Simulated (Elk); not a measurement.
## E(q) of Fe

Spirals of any wavevector fit in the chemical cell when spin–orbit coupling is left out. What does E(q) of Fe say of its order and magnons?

Method: LDA (Perdew-Wang); all-electron APW+lo, Dirac cores, scalar-relativistic bands, in Elk 11.2.3 (patched build).

The database entry behind the starting cell differs from later determinations by our own check (an axis about 0.7 % long against later determinations), so it need not match the best structure at ambient conditions.

### Step 1. The starting structure

It takes space group Im-3m (No. 229, cubic). The conventional cell has a = 2.886 Å, b = 2.886 Å, c = 2.886 Å, α = 90.00°, β = 90.00°, γ = 90.00°. Nearest to Fe lie 8 Fe at 2.50 Å.

### Step 2. Run at q = 0

The energies of all spirals count from this run, made with the same spinor basis and mesh so that errors cancel.

The moments start as ferro +, in the xy plane (a flat spiral, cone angle 90°).

Moments are seeded by fields in the spheres (the last three columns under atoms), set against the wanted direction and reduced each loop.

Contents of elk.in:

```
tasks
  0

xctype
  3

reducebf
  0.5

epsengy
  1e-06

maxscl
  100

rgkmax
  7.0

nempty
  12

swidth
  0.003

lmaxi
  3

spinsprl
  .true.

spinpol
  .true.

vqlss
  0.000000 0.000000 0.000000

sppath
  './'

avec
  -2.72687479783 2.72687479783 2.72687479783
  2.72687479783 -2.72687479783 2.72687479783
  2.72687479783 2.72687479783 -2.72687479783

atoms
  1
  'Fe.in'
  1
  0.0000000000 0.0000000000 0.0000000000   -0.140000 0.000000 0.000000

ngridk
  12 12 12
```

Command:

```console
> OMP_NUM_THREADS=2 elk
```

Numbers of over 12 decimals in the logs are rounded to 6 here.

Log:

```text
┌─────────────────────────┐
│ Elk code version 11.2.3 │
└─────────────────────────┘

All units are atomic (Hartree, Bohr, etc.)

┌─────────────────────────────────────────────────┐
│ Ground-state run starting from atomic densities │
└─────────────────────────────────────────────────┘

Lattice vectors :
  -2.726874798       2.726874798       2.726874798
   2.726874798      -2.726874798       2.726874798
   2.726874798       2.726874798      -2.726874798

Reciprocal lattice vectors :
  0.2965383148E-16   1.152085404       1.152085404
   1.152085404      0.2965383148E-16   1.152085404
   1.152085404       1.152085404      0.2965383148E-16

Unit cell volume      :    81.10648601
Brillouin zone volume :    3.058327708

Muffin-tin inner radius fraction :   0.1000000000E-01

Nuclei treated as point charges

Species : 1 (Fe)
 parameters loaded from : Fe.in
 name : iron
 nuclear charge    :   -26.00000000
 electronic charge :    26.00000000
 atomic mass :    101799.2075
 muffin-tin radius :    2.336542848
 number of radial points in muffin-tin :    497
 inner part over the whole radius :   0.9819233484E-02
 number on inner part of muffin-tin    :    350
 approximate nuclear radius :   0.7160107270E-04
 number of mesh points to nuclear radius :    167
 atomic positions (lattice), magnetic fields (Cartesian) :
  1 :   0.00000000  0.00000000  0.00000000   -0.14000000  0.00000000  0.00000000

Total number of atoms per unit cell :    1
Total muffin-tin volume :    53.43303687
 ratio of muffin-tin to unit cell volume :   0.6588010343

Spin treatment :
 spin-polarised
 global magnetic field (Cartesian) :    0.000000000       0.000000000       0.000000000
 non-collinear magnetisation
 spin-spiral state assumed
  q-vector (lattice)   :    0.000000000       0.000000000       0.000000000
  q-vector (Cartesian) :    0.000000000       0.000000000       0.000000000
  q-vector length      :    0.000000000

Number of Bravais lattice symmetries :   48
Number of crystal symmetries         :   48
Crystal has inversion symmetry
Real symmetric eigensolver will be used

k-point grid :     12    12    12
k-point offset :    0.000000000       0.000000000       0.000000000
k-point set is reduced with full crystal symmetry group
Total number of k-points :       72

Muffin-tin radius times maximum |G+k| :    7.000000000
 using average radius
Maximum |G+k| for APW functions       :    2.995879150
Maximum (1/2)|G+k|²                   :    4.487645939
Maximum |G| for potential and density :    12.00000000
Constant for pseudocharge density :    7
 order of it for each species :   14
 order of it for pair densities of each species (exact exchange by exxq0 0: 14) :   10
Radial integration step length :    1

G-vector grid sizes :     20    20    20
Number of G-vectors :     2347

Maximum angular momentum used for
 APW functions            :    8
 outer part of muffin-tin :    6
 inner part of muffin-tin :    3

Total nuclear charge    :   -26.00000000
Total core charge       :    10.00000000
Total valence charge    :    16.00000000
Total excess charge     :    0.000000000
Total electronic charge :    26.00000000

Effective Wigner radius, rₛ :   0.9064236105

Number of empty states         :     12
Total number of valence states :     42
Total number of core states    :     10

Third-order local-orbitals added for an l without core states : T
Total number of local-orbitals :     23

Exchange-correlation functional :      3     0     0
 Perdew-Wang/Ceperley-Alder, Phys. Rev. B 45, 13244 (1992)
 gradient requirement :    0
 local density approximation (LDA)

Smearing type :    3
 Fermi-Dirac
Smearing width :   0.3000000000E-02
Effective electronic temperature (K) :    947.3250744

Mixing type :    3
 Broyden mixing, J. Phys. A: Math. Gen. 17, L317 (1984)

Kohn-Sham potential initialised from atomic data

┌──────────────────────────────┐
│ Self-consistent loop started │
└──────────────────────────────┘

┌─────────────────┐
│ Loop number : 1 │
└─────────────────┘

Energies :
 Fermi                       :     0.188540
 sum of occupied eigenvalues :     -737.48634194583
 electron kinetic            :      1285.1589587045
 core electron kinetic       :      1146.0665329684
 Coulomb                     :     -2502.3163700436
 Coulomb potential           :     -1952.1643517911
 nuclear-nuclear             :     -225.54407463171
 electron-nuclear            :     -2610.3693721546
 Hartree                     :      333.59707674268
 Madelung                    :     -1526.2341941481
 xc potential                :     -70.357395468257
 xc effective B-field        :    -0.112048
 external B-field            :      0.000000
 exchange                    :     -51.300667671734
 correlation                 :     -2.217846
 electron entropic           :    -0.80264700448960E-03
 total energy                :     -1270.6767278076
 (external B-field energy excluded from total)

Density of states at Fermi energy :    26.76401318
 (states/Hartree/unit cell)

Estimated indirect band gap :   0.4025199345E-03
 from k-point 68 to k-point 1
Estimated direct band gap   :   0.6779439691E-02
 at k-point 2

Charges :
 core                        :    10.00000000
 valence                     :    16.00000000
 interstitial                :    1.083175276
 muffin-tins (core leakage)
  species : 1 (Fe)
   atom 1                    :    24.91682472     ( -0.3589114961E-05)
 total in muffin-tins        :    24.91682472
 total calculated charge     :    26.00013075
 total charge                :    26.00000000
 error                       :   0.1307512202E-03

Moments :
 interstitial                :  -0.2907776167E-01 -0.1292434353E-10 -0.1849880203E-10
 muffin-tins
  species : 1 (Fe)
   atom 1                    :    2.408748076     -0.9326319032E-11  0.4553511593E-11
 total in muffin-tins        :    2.408748076     -0.9326319032E-11  0.4553511593E-11
 total moment                :    2.379670314     -0.2225066256E-10 -0.1394529043E-10

┌─────────────────┐
│ Loop number : 2 │
└─────────────────┘

Energies :
 Fermi                       :     0.188934
 sum of occupied eigenvalues :     -737.48857237623
 electron kinetic            :      1284.9705852741
 core electron kinetic       :      1145.9552235839
 Coulomb                     :     -2502.3763889856
 Coulomb potential           :     -1952.1367619342
 nuclear-nuclear             :     -225.54407463171
 electron-nuclear            :     -2610.5176295703
 Hartree                     :      333.68531521636
 Madelung                    :     -1526.3080080186
 xc potential                :     -70.201261786554
 xc effective B-field        :    -0.112187
 external B-field            :      0.000000
 exchange                    :     -51.306168107870
 correlation                 :     -2.217998
 electron entropic           :    -0.80096776122596E-03
 total energy                :     -1270.9307711081
 (external B-field energy excluded from total)

Density of states at Fermi energy :    26.69300171
 (states/Hartree/unit cell)

Estimated indirect band gap :   0.3817362896E-03
 from k-point 51 to k-point 1
Estimated direct band gap   :   0.6767905710E-02
 at k-point 2

Charges :
 core                        :    10.00000000
 valence                     :    16.00000000
 interstitial                :    1.081007665
 muffin-tins (core leakage)
  species : 1 (Fe)
   atom 1                    :    24.91899233     ( -0.3589114568E-05)
 total in muffin-tins        :    24.91899233
 total calculated charge     :    26.00013069
 total charge                :    26.00000000
 error                       :   0.1306884673E-03

Moments :
 interstitial                :  -0.2891376950E-01  0.6822272402E-07  0.8770779824E-08
 muffin-tins
  species : 1 (Fe)
   atom 1                    :    2.410306399      0.4424170308E-06  0.1422231394E-07
 total in muffin-tins        :    2.410306399      0.4424170308E-06  0.1422231394E-07
 total moment                :    2.381392629      0.5106397549E-06  0.2299309377E-07

RMS change in Kohn-Sham potential (target) :   0.3883473276     (  0.1000000000E-05)
Absolute change in total energy (target)   :   0.2540433005     (  0.1000000000E-05)

[... loops 3 to 17 left out ...]

┌──────────────────┐
│ Loop number : 18 │
└──────────────────┘

Energies :
 Fermi                       :     0.280700
 sum of occupied eigenvalues :     -735.59087157289
 electron kinetic            :      1287.0401336583
 core electron kinetic       :      1146.2844908240
 Coulomb                     :     -2503.9576724432
 Coulomb potential           :     -1951.6080262394
 nuclear-nuclear             :     -225.54407463171
 electron-nuclear            :     -2614.2234895133
 Hartree                     :      335.80989170186
 Madelung                    :     -1528.1536593235
 xc potential                :     -70.920782552563
 xc effective B-field        :    -0.102196
 external B-field            :      0.000000
 exchange                    :     -51.432579079097
 correlation                 :     -2.222620
 electron entropic           :    -0.78092766980771E-03
 total energy                :     -1270.5735185109
 (external B-field energy excluded from total)

Density of states at Fermi energy :    26.71908990
 (states/Hartree/unit cell)

Estimated indirect band gap :   0.8075586701E-03
 from k-point 40 to k-point 63
Estimated direct band gap   :   0.4067165408E-02
 at k-point 61

Charges :
 core                        :    10.00000000
 valence                     :    16.00000000
 interstitial                :    1.031055952
 muffin-tins (core leakage)
  species : 1 (Fe)
   atom 1                    :    24.96894405     ( -0.3589114792E-05)
 total in muffin-tins        :    24.96894405
 total calculated charge     :    26.00012572
 total charge                :    26.00000000
 error                       :   0.1257235467E-03

Moments :
 interstitial                :  -0.2969151920E-01  0.4986763951E-05  0.9131707999E-06
 muffin-tins
  species : 1 (Fe)
   atom 1                    :    2.290864437      0.7990259792E-03  0.5869813657E-05
 total in muffin-tins        :    2.290864437      0.7990259792E-03  0.5869813657E-05
 total moment                :    2.261172917      0.8040127432E-03  0.6782984457E-05

RMS change in Kohn-Sham potential (target) :   0.3275452072E-06 (  0.1000000000E-05)
Absolute change in total energy (target)   :   0.9249870345E-06 (  0.1000000000E-05)

Convergence targets achieved

┌──────────────────┐
│ Loop number : 19 │
└──────────────────┘

Energies :
 Fermi                       :     0.280700
 sum of occupied eigenvalues :     -735.59087152305
 electron kinetic            :      1287.0401335642
 core electron kinetic       :      1146.2844908092
 Coulomb                     :     -2503.9576723015
 Coulomb potential           :     -1951.6080262355
 nuclear-nuclear             :     -225.54407463171
 electron-nuclear            :     -2614.2234892232
 Hartree                     :      335.80989155341
 Madelung                    :     -1528.1536591837
 xc potential                :     -70.920782441915
 xc effective B-field        :    -0.102196
 external B-field            :      0.000000
 exchange                    :     -51.432579064892
 correlation                 :     -2.222620
 electron entropic           :    -0.78092795946783E-03
 total energy                :     -1270.5735184499
 (external B-field energy excluded from total)

Density of states at Fermi energy :    26.71910512
 (states/Hartree/unit cell)

Estimated indirect band gap :   0.8075365079E-03
 from k-point 40 to k-point 63
Estimated direct band gap   :   0.4067149001E-02
 at k-point 61

Charges :
 core                        :    10.00000000
 valence                     :    16.00000000
 interstitial                :    1.031055956
 muffin-tins (core leakage)
  species : 1 (Fe)
   atom 1                    :    24.96894404     ( -0.3589114982E-05)
 total in muffin-tins        :    24.96894404
 total calculated charge     :    26.00012572
 total charge                :    26.00000000
 error                       :   0.1257235409E-03

Moments :
 interstitial                :  -0.2969161844E-01  0.4543200666E-05  0.9121516842E-06
 muffin-tins
  species : 1 (Fe)
   atom 1                    :    2.290864188      0.8332443114E-03  0.6004918319E-05
 total in muffin-tins        :    2.290864188      0.8332443114E-03  0.6004918319E-05
 total moment                :    2.261172570      0.8377875120E-03  0.6917070003E-05

┌──────────────────────────────┐
│ Self-consistent loop stopped │
└──────────────────────────────┘

Wrote STATE.OUT
```

Run time: 35 s. Hardware: 2 threads of AMD EPYC 7R43, shared host; peak memory 0.07 GiB.

This step gave:

* density of states at the Fermi level: 0.9819 states/eV/cell
* moment between the spheres: -0.02969, 0, 0 μB
* magnetization: 2.261, 8.38e-4, 0 μB
* final state: ferromagnetic
* largest moment: 2.291 μB

After 19 cycles the largest moment stands at 2.29 μB.

### Step 3. One pass at q = (0.5, -0.5, 0.5)

One diagonalisation in the potential of q = 0; by the force theorem the spiral's energy is the band energy with the smearing's entropy term, less that of a like pass at q = 0. The total energy that such a pass prints is not self-consistent and is not used.

elk.in: that of step 2 with these lines changed.

```diff
@@ -1,3 +1,3 @@
 tasks
-  0
+  1
 
@@ -13,3 +13,3 @@
 maxscl
-  100
+  1
 
@@ -34,3 +34,3 @@
 vqlss
-  0.000000 0.000000 0.000000
+  0.500000 -0.500000 0.500000
 
@@ -48,3 +48,3 @@
   1
-  0.0000000000 0.0000000000 0.0000000000   -0.140000 0.000000 0.000000
+  0.0000000000 0.0000000000 0.0000000000   -0.000140 0.000000 0.000000
```

Command:

```console
> OMP_NUM_THREADS=2 elk
```

Log:

```text
┌─────────────────────────┐
│ Elk code version 11.2.3 │
└─────────────────────────┘

All units are atomic (Hartree, Bohr, etc.)

┌──────────────────────────────────────────┐
│ Ground-state run resuming from STATE.OUT │
└──────────────────────────────────────────┘

Lattice vectors :
  -2.726874798       2.726874798       2.726874798
   2.726874798      -2.726874798       2.726874798
   2.726874798       2.726874798      -2.726874798

Species : 1 (Fe)
 muffin-tin radius :    2.336542848
 atomic positions (lattice), magnetic fields (Cartesian) :
  1 :   0.00000000  0.00000000  0.00000000    0.00000000  0.00000000  0.00000000

Total number of atoms per unit cell :    1
Total muffin-tin volume :    53.43303687
 ratio of muffin-tin to unit cell volume :   0.6588010343

Spin treatment :
 spin-polarised
 global magnetic field (Cartesian) :    0.000000000       0.000000000       0.000000000
 non-collinear magnetisation
 spin-spiral state assumed
  q-vector (lattice)   :   0.5000000000     -0.5000000000      0.5000000000
  q-vector (Cartesian) :    0.000000000       1.152085404      0.1482691574E-16
  q-vector length      :    1.152085404

Number of Bravais lattice symmetries :    8
Number of crystal symmetries         :    8
Crystal has no inversion symmetry
Complex Hermitian eigensolver will be used

k-point grid :     12    12    12
k-point offset :    0.000000000       0.000000000       0.000000000
k-point set is reduced with full crystal symmetry group
Total number of k-points :      294

Muffin-tin radius times maximum |G+k| :    7.000000000
 using average radius
Maximum |G+k| for APW functions       :    2.995879150
Maximum (1/2)|G+k|²                   :    4.487645939
Maximum |G| for potential and density :    12.00000000
Constant for pseudocharge density :    7
 order of it for each species :   14
 order of it for pair densities of each species (exact exchange by exxq0 0: 14) :   10
Radial integration step length :    1

G-vector grid sizes :     20    20    20
Number of G-vectors :     2347

Maximum angular momentum used for
 APW functions            :    8
 outer part of muffin-tin :    6

Number of empty states         :     12
Total number of valence states :     42
Total number of core states    :     10

Third-order local-orbitals added for an l without core states : T
Total number of local-orbitals :     23

Exchange-correlation functional :      3     0     0
 Perdew-Wang/Ceperley-Alder, Phys. Rev. B 45, 13244 (1992)
 gradient requirement :    0
 local density approximation (LDA)

Smearing type :    3
 Fermi-Dirac
Smearing width :   0.3000000000E-02
Effective electronic temperature (K) :    947.3250744

Mixing type :    3
 Broyden mixing, J. Phys. A: Math. Gen. 17, L317 (1984)

Potential read in from STATE.OUT

┌──────────────────────────────┐
│ Self-consistent loop started │
└──────────────────────────────┘

┌─────────────────┐
│ Loop number : 1 │
└─────────────────┘

Reached self-consistent loops maximum

Energies :
 Fermi                       :     0.296419
 sum of occupied eigenvalues :     -735.57304337111
 electron kinetic            :      1286.8845280332
 core electron kinetic       :      1146.2861229832
 Coulomb                     :     -2503.8168593913
 Coulomb potential           :     -1951.7912036629
 nuclear-nuclear             :     -225.54407463171
 electron-nuclear            :     -2613.7381952246
 Hartree                     :      335.46541046504
 Madelung                    :     -1527.9212575598
 xc potential                :     -70.575961849636
 xc effective B-field        :    -0.80433801111161E-01
 external B-field            :      0.000000
 exchange                    :     -51.399590420920
 correlation                 :     -2.223414
 electron entropic           :    -0.22905089910433E-02
 total energy                :     -1270.5576259410
 (external B-field energy excluded from total)

Density of states at Fermi energy :    78.83447885
 (states/Hartree/unit cell)

Estimated indirect band gap :   0.3449338537E-03
 from k-point 269 to k-point 291
Estimated direct band gap   :   0.2610478134E-02
 at k-point 286

Charges :
 core                        :    10.00000000
 valence                     :    16.00000000
 interstitial                :    1.040986479
 muffin-tins (core leakage)
  species : 1 (Fe)
   atom 1                    :    24.95901352     ( -0.3589114787E-05)
 total in muffin-tins        :    24.95901352
 total calculated charge     :    25.99986135
 total charge                :    26.00000000
 error                       :   0.1386491882E-03

Moments :
 interstitial                :   0.2535317947E-02  0.3482820479E-04 -0.5238081836E-05
 muffin-tins
  species : 1 (Fe)
   atom 1                    :    2.108313998      0.8286014632E-03  0.5681651150E-04
 total in muffin-tins        :    2.108313998      0.8286014632E-03  0.5681651150E-04
 total moment                :    2.110849316      0.8634296680E-03  0.5157842967E-04

┌──────────────────────────────┐
│ Self-consistent loop stopped │
└──────────────────────────────┘
```

It took 7.5 s on 2 threads; peak memory 0.08 GiB.

Read from the output:

| Item | Value |
| --- | --- |
| magnetization | 2.111, 8.63e-4, 0 μB |
| final state | spiral |
| largest moment | 2.108 μB |

Moments of a spiral are printed for the first cell, in the frame that turns with it; over the crystal the turning parts cancel.

By that sum this spiral lies +444.1 meV a seeded atom from q = 0.

[end of part 1 of 2]

[Logs and program files are shortened in this print: banners, set-up blocks, solver, clock and traceback lines can be left out without a mark of their own.]

[Logs are printed without paths, hosts, clocks, repeated set-up lines and the standing remarks that a program may print on its own settings, such as how far it seeks lower states.]

[Hosts, paths, dates, database ids (printed as entryN), source tags and the programs' standing remarks are cut or masked in the printed files.]

[Where a cell is said to come from a database of computed structures, the database is the Materials Project.]
